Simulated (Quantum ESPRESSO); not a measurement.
Records of electronic-structure calculations.

### The (110) face of zinc-blende AlP (14-atom slab): surface electronic structure

The cell holds 14 atoms: 7 P and 7 Al. Cell: a = 3.863 Å, b = 5.463 Å, c = 25.889 Å, α = 90.0°, β = 90.0°, γ = 90.0°. It derives from AlP. How the cell was made: stoichiometric; both faces alike; atomic planes: 7.; then relaxed. Regions: L1, 2 atoms (1 Al and 1 P); L2, 2 atoms (1 P and 1 Al); L3, 2 atoms (1 P and 1 Al); mid, 2 atoms (1 Al and 1 P); rest, 6 atoms (3 Al and 3 P). Vacuum lies along c.

```yaml
method: DFT, PBEsol, plane waves, ultrasoft GBRV pseudopotentials, scalar-relativistic
program: Quantum ESPRESSO 7.5
settings_of_one_run: cutoff 544.2 eV, 8×6×1 k-mesh, fd occupations, smearing width 0.02 eV, gbrv-pbesol-1.5, 46 bands, photon energies (21.2, 150, 1486.7, 5950) eV, gaussian fwhm 0.35 eV, lorentzian fwhm at zero 0.1 eV, lorentzian slope 0.05 eV per eV, sample temperature 77 K, light linear, emission gaussian fwhm 0.3 eV, emission angle 30 deg from the normal, DOS method Gaussian
notes: The affinity uses the Kohn–Sham gap, which is too small, so the true affinity is lower and the true ionisation potential usually higher.
ionisation_potential: 5.71 eV
electron_affinity_kohn_sham: 4.77 eV
```

The valence top of the (110) face of zinc-blende AlP (14-atom slab) lies 5.71 eV below the vacuum and the lowest empty level 4.77 eV. The gap on the path is indirect, from Γ to X.

Measured cost of this study's runs, whether or not they are used above (PBEsol, AlP, 14 atoms, cutoff 544.2 eV), on shared hosts:

| program | run | k-mesh | hardware | wall time |
| --- | --- | --- | --- | --- |
| Quantum ESPRESSO's pw.x | relaxation of atoms | 6×4×1 | 4 MPI ranks of Arm Neoverse V1 | 24 min |
| Quantum ESPRESSO's pw.x | SCF | 8×6×1 | 4 MPI ranks of Arm Neoverse V1 | 3 min |
| Quantum ESPRESSO's pp.x and average.x | post-processing | 8×6×1 | 1 thread of Arm Neoverse V1 | 2.7 s |
| Quantum ESPRESSO's projwfc.x | projections | 8×6×1 | 4 MPI ranks of Arm Neoverse V1 | 2.5 s |
| Quantum ESPRESSO's pw.x | bands at fixed density | – | 4 MPI ranks of Arm Neoverse V1 | 6.1 min |

Each time is that of one step. Some steps read the files of earlier runs, which need not all be listed here.

[Logs are printed without paths, hosts, clocks, repeated set-up lines and the standing remarks that a program may print on its own settings, such as how far it seeks lower states.]

[Hosts, paths, dates, database ids (printed as entryN), source tags and the programs' standing remarks are cut or masked in the printed files.]

[Maps of the electrostatic potential energy from the unnamed code leave out the sawtooth potential of an applied field or a dipole correction, so their vacuum need not be flat; work functions include it.]
